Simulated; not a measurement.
# F-CC-F chair monolayer in a perpendicular field

Wanted: the out-of-plane response of the F-CC-F chair monolayer. A positive field points along +c.

Main program and level: unnamed code; plane-wave DFT, LDA, built-in PAW.

**1. Set-up**

The cell holds 4 atoms: 2 F and 2 C. Its edges and angles: a = 2.508 Å, b = 2.508 Å, c = 21.167 Å, α = 90.0°, β = 90.0°, γ = 120.0°. Vacuum lies along c.

Coordinates:

```cif
data_structure
_symmetry_space_group_name_H-M 'P 1'
_symmetry_Int_Tables_number 1
_cell_length_a 2.5080
_cell_length_b 2.5080
_cell_length_c 21.1667
_cell_angle_alpha 90.000
_cell_angle_beta 90.000
_cell_angle_gamma 120.000
_cell_volume 115.30
loop_
_atom_site_label
_atom_site_type_symbol
_atom_site_fract_x
_atom_site_fract_y
_atom_site_fract_z
_atom_site_occupancy
F1 F 0.66667 0.33333 0.42520 1
C2 C 0.66667 0.33333 0.48803 1
C3 C 0.33333 0.66667 0.51197 1
F4 F 0.33333 0.66667 0.57480 1
```

**2. Relaxation**

The starting cell is a guess, so the in-plane lattice and the atoms are relaxed first, with the slab cut off from its images along the normal. The program lengthens the vector along the normal by itself, so c and the volume that it reports differ from the typed ones.

input.yaml

```yaml
crystal:
  lattice:
    - [2.508, 0.0, 0.0]
    - [-1.254, 2.1719917127, 0.0]
    - [0.0, 0.0, 21.1666666667]
  atoms:
    - { symbol: F, position: [0.6666666667, 0.3333333333, 0.4251968504] }
    - { symbol: C, position: [0.6666666667, 0.3333333333, 0.4880314961] }
    - { symbol: C, position: [0.3333333333, 0.6666666667, 0.5119685039] }
    - { symbol: F, position: [0.3333333333, 0.6666666667, 0.5748031496] }
  periodic: [true, true, false]
kpoints:
  mp_grid: { grid: [18, 18, 1] }
hamiltonian:
  xc: lda
scf:
  occupations: { method: fermi_dirac, width: 0.05 }
  convergence: { dr2_threshold: 1.0e-09 }
relax:
  f_tol: 0.004
  max_steps: 90
  cell: {}
output:
  write_potential: true
  write_density: true
  volumetric_format: npy
```

Run with:

```console
$ dft run input.yaml --threads 2 --pin off --max-ram 3072MiB --backend cpu --events-out ev --progress --plain --runs-dir out
```

Numbers of over 12 decimals in the logs are rounded to 6 here.

The program printed:

```text
Warning: crystal.periodic: the lattice vector that does not repeat stood 0.000° off the slab's normal, 21.167 Å along it as the deck builds it. The run solves the slab on a vector along the normal, 30.133 Å long, with every atom where it was (on the deck's vector they left 18.00 Å outside them, and the widest stretch free of ions among them is 1.33 Å). A fractional position that the run reports is one of the run's ce [...]
Warning: relax.cell: scf.convergence.dr2_threshold = 1e-9 eV is looser than the 2.30732254456e-10 eV advised for a relaxation that steers and ends on the stress (1e-10 eV for each atom of the cell: 4, times the square of relax.cell.stress_2d_tol = 0.05 N/m over 13.2 Å (the atoms' height at the walk's start and 5 Å past either face), 3.797e-2 GPa, over a crystal's default 0.05). What an SCF threshold leaves in a stress goes as its square root, and in the free energy as the threshold itself, and one threshold admits the most on a small cell: [figures from the program's tests cut] Set scf.convergence.dr2_threshold to 2.30732254456e-10 eV or tighter. [rest of the remark cut]
crystal.periodic: the lattice vector that does not repeat stood 0.000° off the slab's normal, 21.167 Å along it as the deck builds it. The run solves the slab on a vector along the normal, 30.133 Å long, with every atom where it was (on the deck's vector they left 18.00 Å outside them, and the widest stretch free of ions among them is 1.33 Å). A fractional position that the run reports is one of the run's cell, which [...]
Engine: dft, x86_64-unknown-linux-gnu
Pseudopotentials: kind: paw
Pseudopotential: F, paw, valence charge 7, recommended cutoff 420 eV (normal), F.paw
Pseudopotential: C, paw, valence charge 4, recommended cutoff 420 eV (normal), C.paw
Functional definition: SPW92
  exchange = slater_x
  correlation = pw_c
Crystal: 4 atoms, lattice volume = 164.147 Å³
Basis set: ecut = 420 eV, 3215 PW (Γ)
Bands: 15, of which v1, the nominal top of the filled ones, is band 11 counted from 1 (10 counted from 0)
Symmetry: 12 space group operations
Space group: P-3m1 (ITA 164), of the structure as read, at distance tolerance 5.5e-5 Å
k-points: 37 of 324
Non-local potential: F, projectors of the file, l = 0: 2, l = 1: 2, l = 2: 1
Non-local potential: C, projectors of the file, l = 0: 2, l = 1: 2, l = 2: 1
PAW form: soft (Blöchl's): semilocal exchange-correlation on the pseudo side does not see the compensation charge
PAW frozen core: F, regenerated for the run's functional, and the local potential with it (the file was generated under x = pbe(κ = 0.804, μ = 0.219515), c = pbe(β = 0.066725))
PAW frozen core: C, regenerated for the run's functional, and the local potential with it (the file was generated under x = pbe(κ = 0.804, μ = 0.219515), c = pbe(β = 0.066725))
PAW one-centre angular grid: F, 110 points (default); XC on 64 Gauss nodes
PAW one-centre angular grid: C, 110 points (default); XC on 64 Gauss nodes
Initial density: superposition of atomic densities (neutral atoms: chi_scale 0, normalization atom), corrected by the library's trained network
Initial wavefunctions: pseudopotential atomic-orbital guess
Functional: x = slater, c = lda
SCF iter   1: F=—  HF=-2071.403214 eV  |F-HF|=—  |Δ(HF+E_count)|=         —  Δρ=6.12e-3  dr2=3.63e-2  ethr=1.77e-3  ⟨swp⟩=12.2  Hψ=5125  notcnv=0
preconditioner: auto → Resta (q_TF=auto, 1.952 Å⁻¹)  ε∞=1.5  [insulator: Δε(μ)=3.075 eV  Ē_g=19.111 eV  σ=0.050 eV  W_gap=1.00  n_scr=18 (ndim 8)  ℏωp=13.6 eV  f_vac=0.800  D(μ)=0.00/eV (n_scr^D=0)  ε∞_Penn≈1.5  vacuum switching on, ρ_ref=2.6e-2 e/Å³]
SCF iter   2: F=—  HF=-2071.393782 eV  |F-HF|=—  |Δ(HF+E_count)|=   9.43e-3  Δρ=2.18e-3  dr2=4.98e-3  ethr=1.65e-4  ⟨swp⟩=4.4  Hψ=1774  notcnv=0
SCF iter   3: F=—  HF=-2071.393011 eV  |F-HF|=—  |Δ(HF+E_count)|=   7.71e-4  Δρ=1.14e-3  dr2=1.26e-3  ethr=2.26e-5  ⟨swp⟩=3.1  Hψ=1228  notcnv=0
SCF iter   4: F=—  HF=-2071.393140 eV  |F-HF|=—  |Δ(HF+E_count)|=   1.29e-4  Δρ=1.68e-4  dr2=2.49e-5  ethr=5.72e-6  ⟨swp⟩=3.5  Hψ=1259  notcnv=0
SCF iter   5: F=—  HF=-2071.393207 eV  |F-HF|=—  |Δ(HF+E_count)|=   6.77e-5  Δρ=3.70e-5  dr2=6.86e-7  ethr=1.13e-7  ⟨swp⟩=3.7  Hψ=1462  notcnv=0
SCF iter   6: F=—  HF=-2071.393230 eV  |F-HF|=—  |Δ(HF+E_count)|=   2.23e-5  Δρ=7.67e-6  dr2=5.04e-8  ethr=3.12e-9  ⟨swp⟩=3.4  Hψ=1325  notcnv=0
SCF iter   7: F=—  HF=-2071.393229 eV  |F-HF|=—  |Δ(HF+E_count)|=   1.59e-8  Δρ=1.54e-6  dr2=1.79e-9  ethr=2.29e-10  ⟨swp⟩=3.1  Hψ=1176  notcnv=0
SCF iter   8: F=-2071.393229 eV  HF=-2071.393229 eV  |F-HF|=4.59e-11  |Δ(HF+E_count)|=  1.20e-10  Δρ=2.93e-7  dr2=7.03e-11  ethr=4.55e-12  ⟨swp⟩=11.1  Hψ=4262  notcnv=0
SCF 1 converged in 8 iterations: F = -2071.393229 eV  dr2 = 7.03e-11
  greatest PAW one-centre occupation: 0.930 electrons in one spin orbital (limit 2), on the F atom at site 3 (counted from 0), in its partial waves of l = 0
relax step   1: F+E_penalty+E_count = -2071.39322949 eV  Δ(F+E_penalty+E_count) = +0.000e0 eV  max|allowed force component| = 9.161e-1 eV/Å  Δτ_max = 0.0000 Å  P = +5.706 N/m  Ω = 164.147 Å³  fix = [c, alpha, beta]  reactions: c +0.000 N/m  (8 SCF iters, accepted)
Crystal: 4 atoms, lattice volume = 167.862 Å³
Basis set: ecut = 420 eV, 3335 PW (Γ)
Initial density: handed on by an earlier stage of this run
Initial wavefunctions: those handed on with the density
iter 1 solved again at ethr=5.07e-5 eV; its pass at ethr=3.10e-3 eV (dr2=1.12e-2 eV) is discarded
SCF iter   1: F=—  HF=-2071.432489 eV  |F-HF|=—  |Δ(HF+E_count)|=         —  Δρ=2.69e-3  dr2=1.14e-2  ethr=5.07e-5  ⟨swp⟩=3.4  Hψ=4908  notcnv=0  defer=1
preconditioner: auto → Resta (q_TF=auto, 1.944 Å⁻¹)  ε∞=1.5  [insulator: Δε(μ)=3.042 eV  Ē_g=18.976 eV  σ=0.050 eV  W_gap=1.00  n_scr=18 (ndim 8)  ℏωp=13.4 eV  f_vac=0.804  D(μ)=0.00/eV (n_scr^D=0)  ε∞_Penn≈1.5  vacuum switching on, ρ_ref=2.6e-2 e/Å³]
SCF iter   2: F=—  HF=-2071.428632 eV  |F-HF|=—  |Δ(HF+E_count)|=   3.86e-3  Δρ=1.19e-3  dr2=1.15e-3  ethr=5.07e-5  ⟨swp⟩=2.7  Hψ=1043  notcnv=0
SCF iter   3: F=—  HF=-2071.428369 eV  |F-HF|=—  |Δ(HF+E_count)|=   2.63e-4  Δρ=5.31e-4  dr2=2.49e-4  ethr=5.24e-6  ⟨swp⟩=3.0  Hψ=1151  notcnv=0
SCF iter   4: F=—  HF=-2071.428312 eV  |F-HF|=—  |Δ(HF+E_count)|=   5.67e-5  Δρ=1.48e-4  dr2=1.29e-5  ethr=1.13e-6  ⟨swp⟩=3.2  Hψ=1199  notcnv=0
SCF iter   5: F=—  HF=-2071.428313 eV  |F-HF|=—  |Δ(HF+E_count)|=   7.60e-7  Δρ=2.46e-5  dr2=2.34e-7  ethr=5.88e-8  ⟨swp⟩=2.9  Hψ=1087  notcnv=0
SCF iter   6: F=—  HF=-2071.428332 eV  |F-HF|=—  |Δ(HF+E_count)|=   1.92e-5  Δρ=2.34e-6  dr2=3.70e-9  ethr=1.06e-9  ⟨swp⟩=3.0  Hψ=1151  notcnv=0
[...]
SCF iter   6: F=—  HF=-2071.432753 eV  |F-HF|=—  |Δ(HF+E_count)|=   1.92e-5  Δρ=2.60e-6  dr2=3.40e-9  ethr=4.34e-10  ⟨swp⟩=3.1  Hψ=1183  notcnv=0
SCF iter   7: F=-2071.432753 eV  HF=-2071.432753 eV  |F-HF|=4.14e-11  |Δ(HF+E_count)|=  9.06e-10  Δρ=4.66e-7  dr2=1.11e-10  ethr=4.55e-12  ⟨swp⟩=11.1  Hψ=4321  notcnv=0
SCF 3 converged in 7 iterations: F = -2071.432753 eV  dr2 = 1.11e-10
relax step   3: F+E_penalty+E_count = -2071.43275336 eV  Δ(F+E_penalty+E_count) = -4.421e-3 eV  max|allowed force component| = 6.804e-2 eV/Å  Δτ_max = 0.0114 Å  P = +0.146 N/m  Ω = 169.424 Å³  energy of the carried Pulay correction = -1.133e-2 eV  fix = [c, alpha, beta]  reactions: c +0.000 N/m  (7 SCF iters, accepted)
[...]
relax step   4: F+E_penalty+E_count = -2071.43236970 eV  Δ(F+E_penalty+E_count) = +3.837e-4 eV  max|allowed force component| = 1.184e-2 eV/Å  Δτ_max = 0.0024 Å  P = -0.091 N/m  Ω = 169.708 Å³  energy of the carried Pulay correction = -1.193e-2 eV  fix = [c, alpha, beta]  reactions: c -0.000 N/m  (6 SCF iters, accepted)
[...]
relax step   5: F+E_penalty+E_count = -2071.43257576 eV  Δ(F+E_penalty+E_count) = -2.061e-4 eV  max|allowed force component| = 3.666e-3 eV/Å  Δτ_max = 0.0004 Å  P = -0.010 N/m  Ω = 169.618 Å³  energy of the carried Pulay correction = -1.174e-2 eV  fix = [c, alpha, beta]  reactions: c -0.000 N/m  (5 SCF iters, accepted)
[...]
relax step   6: F+E_penalty+E_count = -2071.44698878 eV  Δ(F+E_penalty+E_count) = -1.441e-2 eV  max|allowed force component| = 2.503e-3 eV/Å  Δτ_max = 0.0000 Å  P = +0.495 N/m  Ω = 169.618 Å³  fix = [c, alpha, beta]  reactions: c +0.000 N/m  stress off target by 4.95e-1 N/m on what of the cell is left free  SCF on the basis re-selected at this cell (its energy is not comparable with the rows above)  (5 SCF iters)
[...]
relax step   7: F+E_penalty+E_count = -2071.44619597 eV  Δ(F+E_penalty+E_count) = +7.928e-4 eV  max|allowed force component| = 1.909e-4 eV/Å  Δτ_max = 0.0001 Å  P = +0.044 N/m  Ω = 170.121 Å³  energy of the carried Pulay correction = -1.073e-3 eV  fix = [c, alpha, beta]  reactions: c +0.000 N/m  (6 SCF iters, accepted)
[...]
relax step   8: F+E_penalty+E_count = -2071.44731451 eV  Δ(F+E_penalty+E_count) = -1.119e-3 eV  max|allowed force component| = 9.901e-5 eV/Å  Δτ_max = 0.0000 Å  P = +0.061 N/m  Ω = 170.121 Å³  fix = [c, alpha, beta]  reactions: c +0.000 N/m  stress off target by 6.09e-2 N/m on what of the cell is left free  SCF on the basis re-selected at this cell (its energy is not comparable with the rows above)  (5 SCF iters)
[...]
relax step   9: F+E_penalty+E_count = -2071.44717809 eV  Δ(F+E_penalty+E_count) = +1.364e-4 eV  max|allowed force component| = 1.603e-5 eV/Å  Δτ_max = 0.0000 Å  P = +0.002 N/m  Ω = 170.188 Å³  energy of the carried Pulay correction = -1.408e-4 eV  fix = [c, alpha, beta]  reactions: c +0.000 N/m  (5 SCF iters, accepted)
iter 1 solved again at ethr=2.29e-7 eV; its pass at ethr=3.10e-3 eV (dr2=5.04e-5 eV) is discarded
SCF iter   1: F=—  HF=-2071.447320 eV  |F-HF|=—  |Δ(HF+E_count)|=         —  Δρ=3.69e-6  dr2=3.56e-9  ethr=2.29e-7  ⟨swp⟩=5.6  Hψ=7437  notcnv=0
eigensolver tolerance schedule: the retry pair's looser diagonalisation over-reported the residual by 14179.01 of it (diagonalisation noise at an unbounded share of the residual, at the tolerance the schedule requests for it); recorded, not acted on — ethr = c·dr2/N_el stays at c = 1.0e-1
preconditioner: auto → Resta (q_TF=auto, 1.940 Å⁻¹)  ε∞=1.5  [insulator: Δε(μ)=3.064 eV  Ē_g=18.746 eV  σ=0.050 eV  W_gap=1.00  n_scr=18 (ndim 8)  ℏωp=13.4 eV  f_vac=0.803  D(μ)=0.00/eV (n_scr^D=0)  ε∞_Penn≈1.5  vacuum switching on, ρ_ref=2.5e-2 e/Å³]
SCF iter   2: F=—  HF=-2071.447340 eV  |F-HF|=—  |Δ(HF+E_count)|=   2.04e-5  Δρ=1.56e-6  dr2=6.72e-10  ethr=4.55e-12  ⟨swp⟩=16.0  Hψ=6766  notcnv=0
SCF iter   3: F=-2071.447340 eV  HF=-2071.447340 eV  |F-HF|=4.55e-12  |Δ(HF+E_count)|=  1.47e-10  Δρ=5.13e-7  dr2=1.08e-10  ethr=3.05e-12  ⟨swp⟩=7.1  Hψ=3746  notcnv=0
SCF 10 converged in 3 iterations: F = -2071.447340 eV  dr2 = 1.08e-10
relax step  10: F+E_penalty+E_count = -2071.44734022 eV  Δ(F+E_penalty+E_count) = -1.621e-4 eV  max|allowed force component| = 6.905e-5 eV/Å  Δτ_max = 0.0000 Å  P = +0.005 N/m  Ω = 170.188 Å³  fix = [c, alpha, beta]  reactions: c +0.000 N/m  stress off target by 5.07e-3 N/m on what of the cell is left free  SCF on the basis re-selected at this cell (its energy is not comparable with the rows above)  (3 SCF iters)
basis re-selected at this cell: Δ(F+E_penalty+E_count) = -1.621e-4 eV, ΔP = +0.003 N/m vs the last step (what re-selecting the basis moved, of the pressure what is left beyond the Pulay correction that the steps carried, after the strain that the cell walked since its last selection, with what the two solves' SCF thresholds leave and, on support functions, any second-order correction that the steps lacked; it is no m [...]
WARN: The output density's exchange-correlation potential varies sharply where the density is thin. Do not read a vacuum level from v_tot or v_xc, or from such a field of the output density. On a cell that repeats whose density bears no net charge and no dipole along the vacuum's axis use v_es (v_loc + v_h of the components); under efield.dipole_correction with no amplitude use v_es + v_field, which holds any externa [...]
SCF converged after 3 iterations
Free energy (F): -2071.447340 eV
Harris-Foulkes:  -2071.447340 eV  (|F-HF|=4.55e-12)
Internal energy: -2071.447340 eV  (E = F + TS)
E sigma→0 (E₀):  -2071.447340 eV
Fermi energy:    -6.260980 eV
--- Per-component energies (eV) ---
  E_band       = -390.150205
  E_kinetic    = 592.065442
  E_local      = -47689.987225  (includes V_loc(G=0)·N_el)
  E_nonlocal   = 206.834167
  E_hartree    = 23484.331456
  E_xc         = -250.224412
  E_vxc        = -319.086191  (∫ρ·V_xc dr)
  E_paw        = -558.179101  (= ΣΔE_a)
  E_vpaw       = -148.643764  (= ΣTr[D̂ρ^β])
  E_aug_tail   = 0.004026  (compensation charges beyond the density's cutoff)
  E_ewald      = 22143.356139
  E_core_change = 0.352168  (= ΣΔE_core)
  E_smearing   = -0.000000  (= −TS)
  E_closure    = -0.000000  (closes the sum)
  Σ components = -2071.447340   (vs F -2071.447340, Δ=0.00e0)
--- Forces (eV/Å), atoms counted from 1 ---
  atom   1  F      0.00000000    -0.00000000     0.00003213
  atom   2  C     -0.00000000     0.00000000    -0.00006905
  atom   3  C     -0.00000000    -0.00000000     0.00006905
  atom   4  F      0.00000000     0.00000000    -0.00003213
  max |Σ_I F_I| component: 7.40e-17 eV/Å
--- 2D stress c σ (N/m, compression-positive) ---
        0.005069       0.000000      -0.000000
       -0.000000       0.005069      -0.000000
       -0.000000      -0.000000       0.000000
  P = ½ c Tr σ = 0.0051 N/m
--- Band table (eV; the first three rows and the last of 37) ---
  k-point 0: bands = [... 7 lower, -11.0994, -11.0994, -7.8192, -7.8192, -4.7556, -0.3195, -0.3195, -0.2668]
  k-point 1: bands = [... 7 lower, -11.1610, -11.1121, -8.0437, -7.9016, -4.5675, -0.3130, -0.1496, -0.1002]
  k-point 2: bands = [... 7 lower, -11.3381, -11.1515, -8.6019, -8.1137, -4.1314, -0.2470 (-0.2470°), 0.1242, 0.2835]
  k-point 36: bands = [... 7 lower, -13.3005, -11.7421, -11.7421, -11.0899, 1.3397, 1.3397, 2.9571, 5.2121]
  ° read free of the cell's end (the report's vacuum.weakly_bound_levels)
--- Relaxed structure (7 steps of the walk, 7 accepted, 3 SCFs on fresh bases) ---
  F+E_penalty+E_count = -2071.44734022 eV   max|allowed force component| = 6.905e-5 eV/Å   (the final SCF, on the basis selected at the relaxed cell)
  cell:  # Å, volume = 170.1878 Å³
    - [2.553732, 0.0, 0]
    - [-1.276866, 2.211597, 0]
    - [0, 0, 30.133333]
  atoms:
    - { symbol: F, position: [0.666667, 0.333333, 0.298157] }
    - { symbol: C, position: [0.666667, 0.333333, 0.343040] }
    - { symbol: C, position: [0.333333, 0.666667, 0.359394] }
    - { symbol: F, position: [0.333333, 0.666667, 0.404276] }
```

It took 23 s on 2 threads of AMD EPYC 9R45, shared host; peak memory 0.48 GiB.

The steps of the relaxation:

| step | energy less that of the first step (eV) | largest force component (eV/Å) | volume (Å³) |
| --- | --- | --- | --- |
| 1 | 0.0000 | 0.9161 | 164.15 |
| 2 | -0.0351 | 0.4627 | 167.86 |
| 3 | -0.0395 | 0.0680 | 169.42 |
| 4 | -0.0391 | 0.0118 | 169.71 |
| 5 | -0.0393 | 0.0037 | 169.62 |
| 6* | -0.0538 | 0.0025 | 169.62 |
| 7 | -0.0530 | 0.0002 | 170.12 |
| 8* | -0.0541 | 0.0001 | 170.12 |
| 9 | -0.0539 | 0.0000 | 170.19 |
| 10* | -0.0541 | 0.0001 | 170.19 |

Relaxation steps marked * repeat the geometry before them on a plane-wave basis chosen anew for their cell, so energy and pressure can jump there.

The run keeps the 12 symmetry operations that it works with, so distortions that break them were not tested.

| cell as run | before | after | change |
| --- | --- | --- | --- |
| a (Å) | 2.508 | 2.554 | +1.8 % |
| b (Å) | 2.508 | 2.554 | +1.8 % |

The atoms that moved most (Å, along periodic axes as changes of fractional coordinates times the final cell, across vacuum about the mean position):

| atom | dx | dy | dz | length |
| --- | --- | --- | --- | --- |
| F1 | 0.000 | 0.000 | -0.016 | 0.016 |
| F4 | 0.000 | 0.000 | 0.016 | 0.016 |
| C2 | 0.000 | 0.000 | 0.007 | 0.007 |
| C3 | 0.000 | 0.000 | -0.007 | 0.007 |

Final coordinates:

```xyz
4
Lattice="2.5537 0.0000 0.0000 -1.2769 2.2116 0.0000 0.0000 0.0000 30.1333" Properties=species:S:1:pos:R:3
F     1.2769    0.7372    8.9845
C     1.2769    0.7372   10.3369
C     0.0000    1.4744   10.8297
F     0.0000    1.4744   12.1822
```

Numbers from this step:

```
gap on the k-mesh : 3.064 eV
```

The lattice constant a goes from 2.508 to 2.554 Å.

[end of part 1 of 3]

[Logs are printed without paths, hosts, clocks, repeated set-up lines and the standing remarks that a program may print on its own settings, such as how far it seeks lower states.]

[Hosts, paths, dates, database ids (printed as entryN), source tags and the programs' standing remarks are cut or masked in the printed files.]

[Maps of the electrostatic potential energy from the program leave out the sawtooth potential of an applied field or a dipole correction, so their vacuum need not be flat; planar profiles and work functions include it.]
